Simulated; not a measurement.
## 2H-TiBr2 monolayer in a perpendicular field

What dipole does a perpendicular field induce in the 2H-TiBr2 monolayer, and does the gap follow? A positive field points along +c.

Program: an electronic-structure code. Level of theory: plane-wave DFT, PBE-D3(BJ), built-in PAW (set soft_1); PAW set soft_1. Results are calculated unless marked as measured.

This is a report of a sequence of runs, with most program output left out.

## 1. The structure

The cell holds 3 atoms: 2 Br and 1 Ti. Its edges and angles: a = 3.614 Å, b = 3.614 Å, c = 38.152 Å, α = 90.0°, β = 90.0°, γ = 120.0°. Vacuum lies along c.

## 2. Relaxation

The starting cell is a guess, so the in-plane lattice and the atoms are relaxed first, with the slab cut off from its images along the normal.

Contents of input.yaml:

```yaml
crystal:
  lattice:
    - [3.61416, 0.0, 0.0]
    - [-1.80708, 3.1299543733, 0.0]
    - [0.0, 0.0, 38.151647035]
  atoms:
    - { symbol: Br, position: [0.3333333333, 0.6666666667, 0.4534535556] }
    - { symbol: Ti, position: [0.0, 0.0, 0.5] }
    - { symbol: Br, position: [0.3333333333, 0.6666666667, 0.5465464444] }
  periodic: [true, true, false]
kpoints:
  mp_grid: { grid: [12, 12, 1] }
hamiltonian:
  xc: pbe
  dispersion: d3bj
  pseudopotentials: { kind: paw, paw: { folder: soft_1 } }
scf:
  occupations: { method: fermi_dirac, width: 0.05 }
  convergence: { dr2_threshold: 1.0e-09 }
relax:
  f_tol: 0.004
  max_steps: 90
  cell: {}
output:
  write_potential: true
  write_density: true
  volumetric_format: npy
```

Started as:

```sh
> dft run input.yaml --threads 2 --pin off --max-ram 3072MiB --backend cpu --events-out ev --progress --plain --runs-dir out
```

Run time: 42 s. Hardware: 2 threads of Arm Neoverse V1, shared host; peak memory 0.59 GiB.

Relaxation path:

```
step  energy less that of the first step (eV)  largest force component (eV/Å)  volume (Å³)
   1                                   0.0000                          0.9673       431.58
   2                                  -0.1625                          0.8293       415.57
   3                                  -0.2878                          0.0488       396.44
   4                                  -0.2965                          0.0048       385.96
   5                                  -0.2966                          0.0005       387.02
  6*                                  -0.2958                          0.0001       387.02
```

Relaxation steps marked * repeat the geometry before them on a plane-wave basis chosen anew for their cell, so energy and pressure can jump there.

Forces are held to the 12 operations that the run works with; a distortion that breaks them can't arise in this run.

```
cell as run  before  after  change
      a (Å)   3.614  3.423  -5.3 %
      b (Å)   3.614  3.423  -5.3 %
```

The atoms that moved most (Å, along periodic axes as changes of fractional coordinates times the final cell, across vacuum about the mean position):

```
atom     dx     dy      dz  length
 Br3  0.000  0.000  -0.083   0.083
 Br1  0.000  0.000   0.083   0.083
```

Final coordinates:

```xyz
3
Lattice="3.4225 0.0000 0.0000 -1.7113 2.9640 0.0000 0.0000 0.0000 38.1516" Properties=species:S:1:pos:R:3
Br    0.0000    1.9760   17.3827
Ti    0.0000    0.0000   19.0758
Br    0.0000    1.9760   20.7689
```

The lattice constant a goes from 3.614 to 3.423 Å.

## 3. Atoms held, field 0

A sawtooth potential applies the field, turning back in the middle of the vacuum. With the dipole correction the typed value is the field outside the slab. The induced dipole is small, so the SCF threshold is tight.

The cell differs from the one that the last finished run ended in (c 38.152 → 21.386 Å).

Contents of input.yaml:

```yaml
crystal:
  lattice:
    - [3.4225016093, 0.0, 0.0]
    - [-1.7112508046, 2.9639733381, 0.0]
    - [0.0, 0.0, 21.3862367774]
  atoms:
    - { symbol: Br, position: [0.3333333333, 0.6666666667, 0.4208314017] }
    - { symbol: Ti, position: [0.0, 0.0, 0.5] }
    - { symbol: Br, position: [0.3333333333, 0.6666666667, 0.5791685983] }
kpoints:
  mp_grid: { grid: [18, 18, 1] }
  band_path:
    path: [[0, 0, 0], [0.5, 0, 0], [0.33333333, 0.33333333, 0], [0, 0, 0]]
    npoints: 16
hamiltonian:
  xc: pbe
  dispersion: d3bj
  pseudopotentials: { kind: paw, paw: { folder: soft_1 } }
scf:
  occupations: { method: fermi_dirac, width: 0.02585 }
  convergence: { dr2_threshold: 1.0e-10 }
efield:
  axis: 3
  dipole_correction: true
  ramp_position: 0.97
  ramp_width: 0.06
  amplitude: 0
output:
  dos: { projected: true, e_range: [-6, 5] }
  write_potential: true
  write_density: true
  volumetric_format: npy
  elf: true
```

The job ended after 11 s (2 threads; peak memory 0.46 GiB; 22 s of CPU time).

This step gave:

| Quantity | Value |
| --- | --- |
| dipole along the normal | 8.74e-7 e·Å |
| gap along the path | 0.7893 eV |
| smallest direct gap along the path | 1.052 eV |
| ionisation energy, upper face | 3.842 eV |
| electron affinity, upper face | 3.052 eV |
| gap, the smaller of path and mesh | 0.7893 eV |

Running mean over a fixed 2.5 Å (it still follows the layers) of the planar mean; the ramp of the sawtooth is left out. Electron's electrostatic potential energy less the Fermi level against z:

z (Å), electron's electrostatic potential energy less the Fermi level (eV) and a bar from the least value:
```
     2.97       3.47 ##############################
     3.42       3.47 ##############################
     3.86       3.47 ##############################
     4.16       3.47 ##############################
     4.60       3.47 ##############################
     5.05       3.47 ##############################
     5.50       3.47 ##############################
     5.94       3.45 ##############################
     6.24       3.42 ##############################
     6.68       3.24 #############################
     7.13       2.50 ############################
     7.57       0.42 #######################
     8.02      -2.29 ################
     8.47      -4.32 ###########
     8.76      -5.32 #########
     9.21      -7.26 ####
     9.65      -9.00 
    10.10      -9.03 
    10.54      -7.92 ###
    10.84      -7.92 ###
    11.29      -9.03 
    11.73      -9.00 
    12.18      -7.26 ####
    12.62      -5.32 #########
    12.92      -4.32 ###########
    13.37      -2.29 ################
    13.81       0.42 #######################
    14.26       2.50 ############################
    14.70       3.24 #############################
    15.15       3.42 ##############################
    15.45       3.45 ##############################
    15.89       3.47 ##############################
    16.34       3.47 ##############################
    16.78       3.47 ##############################
    17.23       3.47 ##############################
    17.52       3.47 ##############################
    17.97       3.47 ##############################
    18.42       3.47 ##############################
```

The density of states has structure finer than the step of the table below, so its rows give means over 0.2 eV, whole bins alone (the curve runs from -6 to 0.48 eV). Peaks (eV: height): -5.97: 9.55, -5.92: 7.72, -4.79: 10.1, -4.54: 7.13, -4.43: 18.2, -0.90: 4.63.

The density of states by energy, zero at the Fermi level of the run, which the smearing sets inside the gap; means over each step:

energy (eV), density of states (states/eV a cell) and a bar:
```
     -5.8        1.5 ######
     -5.6        1.6 #######
     -5.4        1.8 ########
     -5.2        1.9 ########
     -5.0        2.4 ###########
     -4.8        4.1 ##################
     -4.6        4.5 ###################
     -4.4        6.9 ##############################
     -4.2        3.6 ################
     -4.0        3.5 ###############
     -3.8        2.8 ############
     -3.6        0.8 ####
     -3.4        0.6 ###
     -3.2        0.0 
     -3.0        0.0 
     -2.8        0.0 
     -2.6        0.0 
     -2.4        0.0 
     -2.2        0.0 
     -2.0        0.0 
     -1.8        0.0 
     -1.6        0.0 
     -1.4        0.0 
     -1.2        1.8 ########
     -1.0        3.2 ##############
     -0.8        3.3 ##############
     -0.6        1.3 ######
     -0.4        0.3 #
     -0.2        0.0
```

Projected DOS per atom over height of the atomic layer and energy from the Fermi level. Layers: Br Ti Br from below.

Values in states/eV, 22 rows by 3 columns, each cell a mean:
```
0.07 0.61 0.07
0.00 0.00 0.00
0.00 0.04 0.00
0.04 0.96 0.04
0.11 3.15 0.11
0.07 1.80 0.07
0.00 0.04 0.00
0.00 0.00 0.00
0.00 0.00 0.00
0.00 0.00 0.00
0.00 0.00 0.00
0.00 0.00 0.00
0.03 0.01 0.03
0.30 0.11 0.30
1.08 0.39 1.08
1.60 0.33 1.60
2.98 0.67 2.98
1.77 0.49 1.77
1.10 0.32 1.10
0.81 0.21 0.81
0.73 0.16 0.73
1.46 0.38 1.46
```
Columns: height of the atomic layer (Å) from 9 to 12.4; rows upwards: energy from the Fermi level (eV) from -5.96 to 0.43.

The electronic bands at the labelled points (eV, zero at the Fermi level of the run, which the smearing sets inside the gap):

```
  point  band 10  band 11  band 12  band 13  band 14  band 15  band 16  band 17
      Γ    -3.72    -3.31    -3.31    -0.67     0.64     0.64     0.79     0.79
halfway    -4.52    -4.00    -3.86    -0.96     0.58     0.76     0.92     1.31
      M    -4.54    -4.45    -4.04    -1.27     1.14     1.17     1.44     1.60
halfway    -5.11    -5.02    -4.44    -0.81     0.92     1.32     1.32     1.68
      K    -5.84    -5.73    -4.44    -0.37     0.68     1.16     1.45     1.87
halfway    -4.75    -4.26    -4.18    -0.90     0.46     0.91     0.97     1.49
      Γ    -3.72    -3.31    -3.31    -0.67     0.64     0.64     0.79     0.79
```

ELF in the ca plane at fractional y = 0.667, with atoms of Br within 0.2 Å of it. It is the smooth field of the valence electrons, not physical close to the nuclei.

Ten even steps from '0' (0.00) to '9' (0.90), each cell a mean:
```
00000000000000000123321121013322100000000000
00000000000000000001110121001110000000000000
00000000000000002456652111146665310000000000
00000000000000136899996211489999752000000000
00000000000001358996588412797589974100000000
00000000000001369971058513781049985200000000
00000000000001368983178513784169974200000000
00000000000000257999898412699899863100000000
00000000000000024688884111268887531000000000
```
Columns run along c (16.0 Å, from fractional 0.09 to 0.83 of the cell), rows up along a (3.4 Å). Atoms in or near the plane, at fractional coordinates: Br at (0.42, 0.33), Br at (0.58, 0.33).

Electrostatic potential energy in the ca plane at fractional y = 0.667, with atoms of Br within 0.2 Å of it. With pseudopotentials it is smooth inside the atoms' cores, unlike the true potential.

Values in eV, 5 rows by 16 columns, each cell a mean:
```
  4   4   4   4   4   4   3   1  -6  -6   1   3   4   4   4   4
  4   4   4   4   4   4   1  -4  -3  -3  -4   1   4   4   4   4
  4   4   4   4   4   3 -17 -43  -4  -4 -43 -17   3   4   4   4
  4   4   4   4   4   3 -24 -52  -6  -6 -52 -24   3   4   4   4
  4   4   4   4   4   4  -4 -16  -3  -3 -16  -4   4   4   4   4
```
Columns run along c (16.0 Å, from fractional 0.09 to 0.83 of the cell; values clipped at the 3rd and 97th percentile), rows up along a (3.4 Å). Atoms in or near the plane, at fractional coordinates: Br at (0.42, 0.33), Br at (0.58, 0.33).

Valence density in the ca plane at fractional y = 0.667, with atoms of Br within 0.2 Å of it. It is the smooth field of the valence electrons, not physical close to the nuclei.

Values in units of 1e-1 e/Å³, 5 rows by 16 columns, each cell a mean:
```
0.0 0.0 0.0 0.0 0.0 0.1 0.6 1.4 2.3 2.3 1.4 0.6 0.1 0.0 0.0 0.0
0.0 0.0 0.0 0.0 0.0 0.1 1.7 3.9 2.3 2.3 3.9 1.7 0.1 0.0 0.0 0.0
0.0 0.0 0.0 0.0 0.0 0.4 6.7 9.1 3.8 3.8 9.1 6.7 0.4 0.0 0.0 0.0
0.0 0.0 0.0 0.0 0.0 0.4 7.7 6.4 4.4 4.4 6.4 7.7 0.4 0.0 0.0 0.0
0.0 0.0 0.0 0.0 0.0 0.2 3.4 7.3 2.6 2.6 7.3 3.4 0.2 0.0 0.0 0.0
```
Columns run along c (16.0 Å, from fractional 0.09 to 0.83 of the cell), rows up along a (3.4 Å). Atoms in or near the plane, at fractional coordinates: Br at (0.42, 0.33), Br at (0.58, 0.33).

The gap is 0.79 eV, with the valence edge 3.84 eV and the conduction edge 3.05 eV under the upper vacuum level.

## 4. Single point, field 0.1 V/Å

input.yaml: that of step 3 with these lines changed.

```diff
@@ -24,7 +24,6 @@
   dipole_correction: true
-  ramp_position: 0.97
-  ramp_width: 0.06
-  amplitude: 0
+  ramp_position: 0.9486
+  ramp_width: 0.1029
+  amplitude: 0.1
 output:
-  dos: { projected: true, e_range: [-6, 5] }
   write_potential: true
@@ -32,2 +31 @@
   volumetric_format: npy
-  elf: true
```

Run time: 12 s. Hardware: 2 threads; peak memory 0.44 GiB; 24 s of CPU time.

The dipole is 0.0292 e·Å, and the gap 0.789 eV.

## 5. Atoms held, field -0.1 V/Å

input.yaml: that of step 4 with these lines changed.

```diff
@@ -26,3 +26,3 @@
   ramp_width: 0.1029
-  amplitude: 0.1
+  amplitude: -0.1
 output:
```

Run time: 12 s. Hardware: 2 threads; peak memory 0.44 GiB.

The dipole is -0.0292 e·Å, and the gap 0.789 eV.

## 6. Response, atoms held

This step: plane-wave DFT, PBE-D3(BJ), built-in PAW (set soft_1); response to a field along the normal, atoms held; PAW set soft_1.

The dipoles give the slope, and the difference of two potentials shows where the field is screened.

Numbers from this step:

| Item | Value |
| --- | --- |
| equivalent conductor thickness p/(ε₀AE) | 5.212 Å |
| distance between the outer atoms | 3.386 Å |

The dipole of the cell by applied field:

```
applied field (V/Å)  dipole of the cell (e·Å)
            -0.1000                   -0.0292
             0.0000                    8.7e-7
             0.1000                    0.0292
```

Local field over the applied field, running mean. From the potentials at -0.1 and 0.1 V/Å; running mean over 2.5 Å. The local field over applied field by z:

```
z (Å)  local field over applied field
 4.01                           0.999
 4.31                           0.999
 4.75                           0.998
 5.05                           0.996
 5.50                           0.989
 5.79                           0.980
 6.24                           0.952
 6.53                           0.916
 6.83                           0.860
 7.28                           0.737
 7.57                           0.639
 8.02                           0.482
 8.32                           0.376
 8.76                           0.239
 9.06                           0.175
 9.36                           0.133
 9.80                           0.110
10.10                           0.109
10.54                           0.108
10.84                           0.108
11.29                           0.109
11.58                           0.110
12.03                           0.133
12.33                           0.175
12.62                           0.239
13.07                           0.376
13.37                           0.482
13.81                           0.639
14.11                           0.737
14.55                           0.860
14.85                           0.916
15.15                           0.952
15.59                           0.980
15.89                           0.989
16.34                           0.996
16.63                           0.998
17.08                           0.999
17.38                           0.999
```

Electrons, planar mean, per unit field. Induced electron density against z:

```
z (Å)  induced electron density (e/Å³ per V/Å)
 4.01                                   2.4e-6
 4.31                                   4.3e-6
 4.75                                   1.0e-5
 5.05                                   1.9e-5
 5.50                                   4.8e-5
 5.79                                   8.8e-5
 6.24                                   2.2e-4
 6.53                                   4.0e-4
 6.83                                   7.2e-4
 7.28                                  0.00165
 7.57                                  0.00260
 8.02                                  0.00365
 8.32                                  0.00289
 8.76                                  0.00118
 9.06                                  0.00104
 9.36                                   4.9e-4
 9.80                                 -0.00121
10.10                                 -0.00110
10.54                                   1.3e-4
10.84                                  -1.3e-4
11.29                                  0.00110
11.58                                  0.00121
12.03                                  -4.9e-4
12.33                                 -0.00104
12.62                                 -0.00118
13.07                                 -0.00289
13.37                                 -0.00365
13.81                                 -0.00260
14.11                                 -0.00165
14.55                                  -7.2e-4
14.85                                  -4.0e-4
15.15                                  -2.2e-4
15.59                                  -8.8e-5
15.89                                  -4.8e-5
16.34                                  -1.9e-5
16.63                                  -1.0e-5
17.08                                  -4.3e-6
17.38                                  -2.4e-6
```

The smaller of the gaps on the path and on the k-mesh, counted as 0 under 0.03 eV. The gap stays at 0.789 eV for applied field from -0.1 to 0.1 V/Å.

By hand: between -0.1 and 0.1 V/Å the dipole changes by 0.05844 e·Å, a slope of 0.2922 e·Å²/V. A perfect conductor of thickness t has p = ε₀AEt, so t = 180.95 × 0.2922 / 10.144 = 5.21 Å (e/ε₀ = 180.95 V·Å, A in Å²).

The induced dipole is that of a conductor 5.21 Å thick.

## 7. Summary of results

```
gap without field                          : 0.789 eV
ionisation energy, upper face              : 3.84 eV
electron affinity, upper face              : 3.05 eV
equivalent conductor thickness, atoms held : 5.21 Å
```

In words: The induced dipole equals that of a perfect conductor 5.21 Å thick, while the outer atoms lie 3.39 Å apart; an out-of-plane ε follows only once a thickness t is chosen, by 1 − 1/ε = 5.21 Å / t. The gap stays within 0.01 eV of 0.79 eV over the fields run, up to 0.1 V/Å in size. Semilocal functionals give gaps that are too small, and excitons are not included. Spin-orbit coupling is left out.

[Logs are printed without paths, hosts, clocks, repeated set-up lines and the standing remarks that a program may print on its own settings, such as how far it seeks lower states.]

[Hosts, paths, dates, database ids (printed as entryN), source tags and the programs' standing remarks are cut or masked in the printed files.]

[Maps of the electrostatic potential energy from the program leave out the sawtooth potential of an applied field or a dipole correction, so their vacuum need not be flat; planar profiles and work functions include it.]

[The density of states shown here was stored with 400 of the rows of the run's finer table, so its peaks can read low, often by over a quarter, or be missed, and its means over a window can be off by a tenth or more.]
